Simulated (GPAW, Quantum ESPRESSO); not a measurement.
# Core-hole calculation of the Ag L₃ edge in Ag (Silver, Fm-3m), part 2 of 4

Aim: the Ag L₃ edge of Ag (Silver, Fm-3m) by two routes, a Lanczos recursion (XSpectra) and a sum over empty bands (GPAW), to see which features are robust.

Quantum ESPRESSO 7.5 and GPAW 26.7.0; core-hole supercells, plane-wave PAW PBE.

So far. Step 2 (The field without a hole (Quantum ESPRESSO)): The mesh shows no gap, so the system is treated as a metal and the core electron is put at the Fermi level (neutral cell). Step 3 (Spectrum without a core hole, Ag atom 1 (Quantum …): Main maxima below 30 eV (height): 9.6 eV (1.14), 16.8 eV (1.19) and 26.0 eV (1.38). At an L edge the dipole rule selects empty d and s states; the absorber's d shell is nominally full, so the onset shows only d character mixed into the empty bands.

### Step 6. Supercell with XCH, Ag atom 1 (Quantum ESPRESSO)

Level of this step: plane-wave PAW DFT, PBE, scalar-relativistic, self-consistent field (Quantum ESPRESSO).

The holes are 5.8 Å apart. The excited electron is kept in the cell, where it fills the lowest empty states and screens the hole.

Contents of scf.in:

```
&control
   calculation='scf', prefix='x', pseudo_dir='../pp', outdir='tmp', tprnfor=.true.
/
&system
   ibrav=0, nat=8, ntyp=2, nbnd=55
   ecutwfc=49, ecutrho=270
   occupations='smearing', smearing='mv', degauss=0.015
/
&electrons
   conv_thr=8.0e-08, electron_maxstep=120
   mixing_beta=0.5
/
ATOMIC_SPECIES
Ag0 1.0 Ag.pbe-n-kjpaw-2pch.UPF
Ag 1.0 Ag.pbe-n-kjpaw.UPF
CELL_PARAMETERS angstrom
  0.00000000 4.08550000 4.08550000
  4.08550000 0.00000000 4.08550000
  4.08550000 4.08550000 0.00000000
ATOMIC_POSITIONS crystal
Ag0  0.00000000 0.00000000 0.00000000
Ag   0.00000000 0.00000000 0.50000000
Ag   0.00000000 0.50000000 0.00000000
Ag   0.50000000 0.00000000 0.00000000
Ag   0.00000000 0.50000000 0.50000000
Ag   0.50000000 0.00000000 0.50000000
Ag   0.50000000 0.50000000 0.00000000
Ag   0.50000000 0.50000000 0.50000000
K_POINTS automatic
6 6 6 0 0 0
```

The run is started by

```console
$ OMP_NUM_THREADS=1 mpirun --oversubscribe --bind-to none -np 4 pw.x -nk 4 -in scf.in > scf.out
```

Numbers of over 12 decimals in the logs are rounded to 6 here.

Output:

```text
     [... banner and references ...]
[banner, memory and clock lines left out]
using ibrav=0 with symmetry is DISCOURAGED, use correct ibrav instead

     G-vector sticks info

     bravais-lattice index     =            0
     lattice parameter (alat)  =      10.9184  a.u.
     unit-cell volume          =     920.3695 (a.u.)^3
     number of atoms/cell      =            8
     number of atomic types    =            2
     number of electrons       =        89.00
     number of Kohn-Sham states=           55
     kinetic-energy cutoff     =      49.0000  Ry
     charge density cutoff     =     270.0000  Ry
     scf convergence threshold =      8.0E-08
     mixing beta               =       0.5000
     number of iterations used =            8  plain     mixing
     Exchange-correlation= SLA  PW   PBX  PBC
                           (   1   4   3   4   0   0   0)

     celldm(1)=  10.918402  celldm(2)=   0.000000  celldm(3)=   0.000000
     celldm(4)=   0.000000  celldm(5)=   0.000000  celldm(6)=   0.000000

     crystal axes: (cart. coord. in units of alat)
               a(1) = (   0.000000   0.707107   0.707107 )
               a(2) = (   0.707107   0.000000   0.707107 )
               a(3) = (   0.707107   0.707107   0.000000 )

     reciprocal axes: (cart. coord. in units 2 pi/alat)
               b(1) = ( -0.707107  0.707107  0.707107 )
               b(2) = (  0.707107 -0.707107  0.707107 )
               b(3) = (  0.707107  0.707107 -0.707107 )

     PseudoPot. #1 for Ag:     Pseudo is Projector augmented-wave + core cor, Zval = 12.0

     PseudoPot. #2 for Ag:     Pseudo is Projector augmented-wave + core cor, Zval = 11.0

[...]
ethr =  2.02E-10,  avg # of iterations =  1.8

     End of self-consistent calculation

          k = 0.0000 0.0000 0.0000 (  5209 PWs)   bands (ev):

     3.8158   3.8158   3.8158   3.9260   3.9260   4.9652   6.4746   6.6918
     6.7990   6.7990   6.7990   7.1943   7.1943   7.4451   7.4451   7.4451
     8.2453   8.2453   8.2453   8.3436   8.3436   8.3436   8.9456   8.9456
     9.2302   9.2302   9.2302   9.5920   9.5920  10.0695  10.1173  10.1173
    10.1173  10.1912  10.1912  10.3130  10.3130  10.3130  10.3410  10.3410
    10.3410  12.2578  12.2578  12.2578  12.6840  14.4668  14.4668  14.4668
    15.9464  16.4170  16.4170  16.4170  19.4547  19.4860  19.4860

     [... bands of 15 further k-points ...]

     the Fermi energy is    13.1939 ev

!    total energy              =   -2849.55571743 Ry
     total all-electron energy =    -84808.440707 Ry
     estimated scf accuracy    <       0.00000002 Ry
     smearing contrib. (-TS)   =       0.00030168 Ry
     internal energy E=F+TS    =   -2849.55601911 Ry

     The total energy is F=E-TS. E is the sum of the following terms:
     one-electron contribution =       4.54153358 Ry
     hartree contribution      =     122.97695860 Ry
     xc contribution           =    -179.88603629 Ry
     ewald contribution        =    -588.21578309 Ry
     one-center paw contrib.   =   -2208.97269192 Ry

     convergence has been achieved in   9 iterations

     Forces acting on atoms (cartesian axes, Ry/au):

     atom    1 type  1   force =     0.00000000    0.00000000    0.00000000
     atom    2 type  2   force =    -0.00000000   -0.00000000    0.00000000
     atom    3 type  2   force =    -0.00000000    0.00000000    0.00000000
[...]
atom    7 type  2   force =    -0.00000000    0.00000000    0.00000000
     atom    8 type  2   force =     0.00000000   -0.00000000    0.00000000

     Total force =     0.000000     Total SCF correction =     0.000000

     XML data file, charge density, pseudopotentials, collected wavefunctions
```

Wall time 42 s (4 MPI ranks of Arm Neoverse V1, shared host); peak memory 0.17 GiB; 2.8 min of CPU time.

Energy with the hole: -1153877.619 eV, cores included.

### Step 7. Spectrum with XCH, Ag atom 1 (Quantum ESPRESSO)

The Lanczos recursion gives the spectrum without computing empty bands; each polarisation needs a run of its own on the full k mesh. xe0 is set between filled and empty states, and states below it are cut, here at the Fermi level, which holds the excited electron. The file of filecore holds the core orbital, taken from the hole-free data set.

Contents of xspectra.in:

```
&input_xspectra
   calculation='xanes_dipole', edge='L3'
   prefix='x', outdir='tmp', xiabs=1, xe0=13.1939
   xonly_plot=.false., x_save_file='xanes.sav'
   xniter=3000, xcheck_conv=20, xerror=0.005
   xcoordcrys=.false., xepsilon(1)=1, xepsilon(2)=0, xepsilon(3)=0
/
&plot
   xnepoint=201, xemin=-10, xemax=70, terminator=.true., cut_occ_states=.true.
   xgamma=1.2
/
&pseudos
   filecore='../Ag.wfc'
/
&cut_occ
   cut_desmooth=0.1, cut_stepl=0.05, cut_stepu=0.05, cut_ierror=1e-5
/
5 5 5 0 0 0
```

The run is started by

```console
$ OMP_NUM_THREADS=1 mpirun --oversubscribe --bind-to none -np 4 xspectra.x -nk 4 -in xspectra.in > xspectra.out
```

Output:

```text
     [... banner and references ...]
Reading input_file

     calculation: xanes_dipole

     xepsilon  [cartesian coordinates]:   1.000000   0.000000   0.000000

     xonly_plot: FALSE
        => complete calculation: Lanczos + spectrum plot

     filecore (core-wavefunction file): ../Ag.wfc

     main plot parameters:
        cut_occ_states: TRUE
        gamma_mode:  constant
        -> using xgamma [eV]:  1.20
        xemin [eV]: -10.00
        xemax [eV]:  70.00
        xnepoint:  201
        xe0 [eV]:  13.193900 (energy zero read in input file)

     WARNING: variable ef_r is obsolete

                      Reading SCF save directory: x.save

     tmp/x.save/

     Exchange-correlation= PBE
                           (   1   4   3   4   0   0   0)

     G-vector sticks info

                           Getting the Fermi energy

     From SCF save directory:
        ehomo [eV]:   13.5026 (highest occupied level)
        elumo [eV]:   13.6848 (lowest occupied level)
        ef    [eV]:   13.5026

     -> ef (in eV) will be written in x_save_file

                           Energy zero of the spectrum

     -> ef will NOT be used as energy zero of the spectrum
       (because xe0 read in input file)

     G-vector sticks info

     bravais-lattice index     =            0
     lattice parameter (alat)  =      10.9184  a.u.
     unit-cell volume          =     920.3695 (a.u.)^3
     number of atoms/cell      =            8
     number of atomic types    =            2
     number of electrons       =        89.00
     number of Kohn-Sham states=           55
     kinetic-energy cutoff     =      49.0000  Ry
     charge density cutoff     =     270.0000  Ry
     Exchange-correlation= PBE
                           (   1   4   3   4   0   0   0)

     celldm(1)=  10.918402  celldm(2)=   0.000000  celldm(3)=   0.000000
     celldm(4)=   0.000000  celldm(5)=   0.000000  celldm(6)=   0.000000

     crystal axes: (cart. coord. in units of alat)
               a(1) = (   0.000000   0.707107   0.707107 )
               a(2) = (   0.707107   0.000000   0.707107 )
               a(3) = (   0.707107   0.707107   0.000000 )

     reciprocal axes: (cart. coord. in units 2 pi/alat)
               b(1) = ( -0.707107  0.707107  0.707107 )
               b(2) = (  0.707107 -0.707107  0.707107 )
               b(3) = (  0.707107  0.707107 -0.707107 )

     PseudoPot. #1 for Ag:     Pseudo is Projector augmented-wave + core cor, Zval = 12.0

     PseudoPot. #2 for Ag:     Pseudo is Projector augmented-wave + core cor, Zval = 11.0

     atomic species   valence    mass     pseudopotential
     Ag0              12.00     1.00000     Ag( 1.00)
     Ag               11.00     1.00000     Ag( 1.00)

     48 Sym. Ops., with inversion, found

   Cartesian axes

     site n.     atom                  positions (alat units)
         1        Ag0    tau(   1) = (   0.0000000   0.0000000   0.0000000  )
         2        Ag     tau(   2) = (   0.3535534   0.3535534   0.0000000  )
         3        Ag     tau(   3) = (   0.3535534   0.0000000   0.3535534  )
         4        Ag     tau(   4) = (   0.0000000   0.3535534   0.3535534  )
         5        Ag     tau(   5) = (   0.7071068   0.3535534   0.3535534  )
         6        Ag     tau(   6) = (   0.3535534   0.7071068   0.3535534  )
         7        Ag     tau(   7) = (   0.3535534   0.3535534   0.7071068  )
         8        Ag     tau(   8) = (   0.7071068   0.7071068   0.7071068  )

     number of k points=   125  Marzari-Vanderbilt smearing, width (Ry)=  0.0150

     Number of k-points >= 100: set verbosity='high' to print them.

     Dense  grid:    69041 G-vectors     FFT dimensions: (  60,  60,  60)

     Smooth grid:    42615 G-vectors     FFT dimensions: (  50,  50,  50)

     The potential is recalculated from file :
     tmp/x.save/charge-density

     Starting wfcs are   72 atomic wfcs
     Checking if some PAW data can be deallocated...

               Reading core wavefunction file for the absorbing atom

     ../Ag.wfc successfully read

                              Attributing the PAW radii
                     for the absorbing atom [units: Bohr radius]

        PAW proj 1: r_paw(l= 0)= 3.30  (1.5*r_cut)
        PAW proj 2: r_paw(l= 0)= 3.30  (1.5*r_cut)
        PAW proj 3: r_paw(l= 1)= 3.30  (1.5*r_cut)
        PAW proj 4: r_paw(l= 1)= 3.30  (1.5*r_cut)
        PAW proj 5: r_paw(l= 2)= 2.55  (1.5*r_cut)
        PAW proj 6: r_paw(l= 2)= 2.55  (1.5*r_cut)

        NB: The calculation will not necessary use all these r_paw values.
            - For a edge in the electric-dipole approximation,
              only the r_paw(l=1) values are used.
            - For a K edge in the electric-quadrupole approximation,
              only the r_paw(l=2) values are used.

            - For a L2 or L3 edge in the electric-quadrupole approximation,

              all projectors (s, p and d) are used.

                          Starting XANES calculation
                     in the electric dipole approximation
     Method of calculation based on the Lanczos recursion algorithm
        - STEP 1: Construction of a kpoint-dependent Lanczos basis,
          in which the Hamiltonian is tridiagonal (each 'iter'
          corresponds to the calculation of one more Lanczos vector)
        - STEP 2: Calculation of the cross-section as a continued fraction
          averaged over the k-points.

     ... Begin STEP 1 ...

        Radial transition matrix element(s) used in the calculation of the
        initial vector of the Lanczos basis (|tilde{phi}_abs> normalized)
l =  2    Radial matrix element proj. ( 1)=    0.02943740
l =  2    Radial matrix element proj. ( 2)=    0.03798896
l =  0    Radial matrix element proj. ( 1)=    0.00339153
l =  0    Radial matrix element proj. ( 2)=    0.00627413
NB: the    32 k-point are not all listed below because npool=  4

               Lanczos Number                 1  of            4

        |-------------------------------------------------------------
        ! k-point #     1:  ( 0.0000,  0.0000,  0.0000),  0.0160,   1
        |-------------------------------------------------------------
        |   Norm of the initial Lanczos vector: 0.15206066E-01
        |   Estimated error at iter     20:   1.01058019
        |   Estimated error at iter     40:   0.13131906
        |   Estimated error at iter     60:   0.09260766
        |   Estimated error at iter     80:   0.04375466
        |   Estimated error at iter    100:   0.01133871
[...]
!   => CONVERGED at iter    160 with error=  0.00237947
        |-------------------------------------------------------------
        ! k-point #     2:  ( 0.1414,  0.1414, -0.1414),  0.0160,   1
        |-------------------------------------------------------------
        |   Norm of the initial Lanczos vector: 0.15206564E-01
[...]
|   Estimated error at iter    120:   0.00854795
        |   Estimated error at iter    140:   0.00924540
        |   Estimated error at iter    160:   0.00570660
        !   => CONVERGED at iter    180 with error=  0.00268572
        |-------------------------------------------------------------
     [... 125 further k-points ...]
        ! k-point #    32:  ( 0.1414,  0.1414,  0.1414),  0.0160,   1
        |-------------------------------------------------------------
        |   Norm of the initial Lanczos vector: 0.15206564E-01

     Results of STEP 1 successfully written in x_save_file
     x_save_file name:
     ->  xanes.sav
     x_save_file version:  2

     ... End STEP 1 ...

     ... Begin STEP 2 ...

     The spectrum is calculated using the following parameters:
        xe0 [eV]:   13.1939
        the occupied states are elimintate from the spectrum
        xemin [eV]: -10.00
        xemax [eV]:  70.00
        xnepoint:  201
        constant broadening parameter [eV]:    1.200
        Core level energy [eV]:  -3351.
         (from electron binding energy of neutral atoms in X-ray data booklet)

     Cross-section successfully written in xanes.dat

     ... End STEP 2 ...

                                END JOB XSpectra
```

Wall time 1.8 min (4 MPI ranks); peak memory 0.12 GiB; 7 min of CPU time.

The Ag L₃ spectrum, Ag atom 1, excited-electron core hole (neutral cell) (energy from the energy zero of the input (xe0, at the border of filled and empty states); intensity scaled to a mean of 1 over the first 20 eV; the points at xe0, where the cut of filled states can leave a spike, are interpolated):

```tsv
E (eV)	intensity
-2.00	0.13
-1.25	0.17
-0.50	0.25
0.25	0.35
1.00	0.47
1.75	0.56
2.50	0.62
3.25	0.71
4.00	0.82
4.75	0.87
5.50	0.89
6.25	0.97
7.00	1.07
7.75	1.12
8.50	1.13
9.25	1.16
10.00	1.16
10.75	1.15
11.50	1.13
12.25	1.08
13.00	1.05
13.75	1.03
14.50	1.05
15.25	1.12
16.00	1.26
16.75	1.31
17.50	1.25
18.25	1.25
19.00	1.13
19.75	0.96
20.50	0.92
21.25	1.05
22.00	1.30
22.75	1.48
23.50	1.47
24.25	1.44
25.00	1.50
25.75	1.55
26.50	1.47
27.25	1.32
28.00	1.22
28.75	1.21
29.50	1.22
30.25	1.20
31.00	1.18
31.75	1.16
```

Main maxima below 30 eV (height): 9.6 eV (1.17), 16.4 eV (1.32), 23.2 eV (1.49) and 25.6 eV (1.55). 

### Step 8. Ground state of the crystal (GPAW)

The second program starts from its own ground state, on the same cell and functional.

Contents of scf.py:

```python
import numpy as np
from ase import Atoms
from ase.parallel import parprint, paropen
from gpaw import GPAW, PW, FermiDirac, Mixer, MixerDif, setup_paths
from gpaw.test import gen
setup_paths.insert(0, '.')
gen('Ag', name='nch2p', xcname='PBE', corehole=(2, 1, 0), write_xml=True)
from gpaw.mpi import world
world.barrier()

atoms = Atoms('Ag',
    cell=[[0, 2.04275, 2.04275],
     [2.04275, 0, 2.04275],
     [2.04275, 2.04275, 0]],
    scaled_positions=[[0, 0, 0]],
    pbc=True)
atoms.calc = calc = GPAW(legacy_gpaw=True, mode=PW(500), xc='PBE', setups={0: 'nch2p'},
    kpts={'size': (10, 10, 10), 'gamma': True}, occupations=FermiDirac(0.05),
    charge=0, mixer=Mixer(0.1, 5, 50), maxiter=150,
    convergence={'density': 0.0001}, txt='scf.txt')
energy = atoms.get_potential_energy() + calc.get_reference_energy()
ef = calc.get_fermi_level()
out = dict(energy=energy, fermi=ef, forces=atoms.get_forces().tolist())
parprint(f'all-electron energy {energy:.4f} eV, Fermi level {ef:.4f} eV')
ev = np.array([[calc.get_eigenvalues(k, s) for k in range(len(calc.get_ibz_k_points()))] for s in range(calc.get_number_of_spins())])
out['homo'], out['lumo'], out['counts'] = ev[ev < ef].max(), ev[ev > ef].min(), sorted(set((ev < ef).sum((0, 2)).tolist()))
out['filled'] = (ev[:, 0] < ef).sum(1).tolist()
import json
with paropen('out.json', 'w') as f:
    json.dump(out, f)
```

The run is started by

```console
$ OMP_NUM_THREADS=1 mpirun -n 4 gpaw python scf.py
```

Output:

```text
Input parameters:
  convergence: {density: 0.0001}
  kpts: {gamma: True,
         size: (10, 10, 10)}
  maxiter: 150
  mixer: {backend: pulay,
          beta: 0.1,
          method: separate,
          nmaxold: 5,
          weight: 50}
  mode: {ecut: 500.0,
         name: pw}
  occupations: {fixmagmom: False,
                name: fermi-dirac,
                width: 0.05}
  setups: {0: nch2p}
  xc: PBE

Initialize ...

[...]
*s    :     0.838281
4p(6) :    -2.152673     0.097467
5p(0) :    -0.027117     1.000444
4d(10):    -0.273619     0.444645
*d    :     0.726381
--------------------------------

Diagonalizing with gridspacing h=0.050

state   all-electron     PAW
-------------------------------
5s:      -0.161719    -0.161848
4p:      -2.152673    -2.153187
4d:      -0.273619    -0.274436
*f:                    0.069174
-------------------------------
all-electron energy -144600.6667 eV, Fermi level 8.2393 eV
[key lines of the parts left out:]
Converged after 9 iterations.
Dipole moment: (0.000000, -0.000000, -0.000000) |e|*Ang
Free energy:     -2.840376
Fermi level: 8.23932
```

The mesh shows no gap, so the system is treated as a metal and the core electron is put at the Fermi level (neutral cell).

(Part 2 of 4 ends here.)

[Banner, clock and machine lines of the logs are left out without a mark of their own.]

[Logs are printed without paths, hosts, clocks, repeated set-up lines and the standing remarks that a program may print on its own settings, such as how far it seeks lower states.]

[Hosts, paths, dates, database ids (printed as entryN), source tags and the programs' standing remarks are cut or masked in the printed files.]

[Lists of maxima count a maximum above −3 eV only where it reaches 4 % of the highest in the window and stands out from its surroundings by 2 % of it (1.5 % where it reaches 55 %); shoulders and weaker maxima are passed over, and of the rest the first, up to two pre-edge ones and the few strongest are named.]
